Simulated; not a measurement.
The crystal is Sb2Se3 (quintuple layer).

The cell holds 5 atoms: 3 Se and 2 Sb. Its edges and angles: a = 4.063 Å, b = 4.063 Å, c = 37.000 Å, α = 90.0°, β = 90.0°, γ = 120.0°. Vacuum lies along c.

```xyz
5
Lattice="4.0634 0.0000 0.0000 -2.0317 3.5190 0.0000 0.0000 0.0000 37.0000" Properties=species:S:1:pos:R:3
Se    0.0000    0.0000   18.5000
Sb    0.0000    2.3460   20.3940
Sb    2.0317    1.1730   16.6060
Se    2.0317    1.1730   21.9492
Se    0.0000    2.3460   15.0508
```

The structure was relaxed with PBE. The runs that relaxed it are not among those shown. Spin-orbit coupling is left out unless a run names it.

Gaps computed with an electronic-structure code without a self-energy: PBE 0.55 eV, PBE+SOC 0.46 eV, r2SCAN 0.78 eV and HSE06 1.00 eV.

**Question.** Estimate the G0W0@PBE gap with 6×6×1 mesh, 629 empty bands, screening to 65 eV, PAW set soft_1 files.

About 1.08 eV: on its mesh the run moves the gap from 0.68 eV by +0.40 eV. Among the scalar-relativistic levels given, HSE06 is nearest (−0.08 eV). Spin-orbit coupling is not in that value; its −0.09 eV at the PBE level would bring it to about 0.99 eV. Bands and cutoff are finite, so the gap is not at the basis limit. The miss can reach some tenths of an eV and take either sign; the mesh is an error of its own. The mesh in the plane is coarse for a sheet; gap and any exciton binding can still move on denser ones. The many-body steps are scalar-relativistic: spin-orbit coupling is not in them.

Measured cost of this study's runs, whether or not they are used above (Sb2Se3, 5 atoms), all on 4 threads of Arm Neoverse V2, shared host:

| run | level | k-mesh | cutoff | empty bands | screening cutoff | frequencies | wall time |
| --- | --- | --- | --- | --- | --- | --- | --- |
| SCF and bands | PBE | 6×6×1 | 420 eV | – | – | – | 6 s |
| G0W0 | PBE | 6×6×1 | 420 eV | 629 | 65 eV | contour deformation | 8.7 min |
| SCF and bands | HSE06 | 3×3×1 | 420 eV | – | – | – | 70 s |
| SCF and bands | PBE, spin-orbit | 6×6×1 | 420 eV | – | – | – | 93 s |
| SCF and bands | r2SCAN | 6×6×1 | 500 eV | – | – | – | 9.4 s |

[Paths, hosts, dates, memory and timing lines, banners, echoed tables and standing remarks are left out of the program output.]

[Logs are printed without paths, hosts, clocks, repeated set-up lines and the standing remarks that a program may print on its own settings, such as how far it seeks lower states.]

[Runs of the session that timed out or met a known fault of the program may be left out.]

[Cells called generated may have been cut or substituted from an entry of the Crystallography Open Database or the Materials Project.]

[Hosts, paths, dates, database ids (printed as entryN), source tags and the programs' standing remarks are cut or masked in the printed files.]
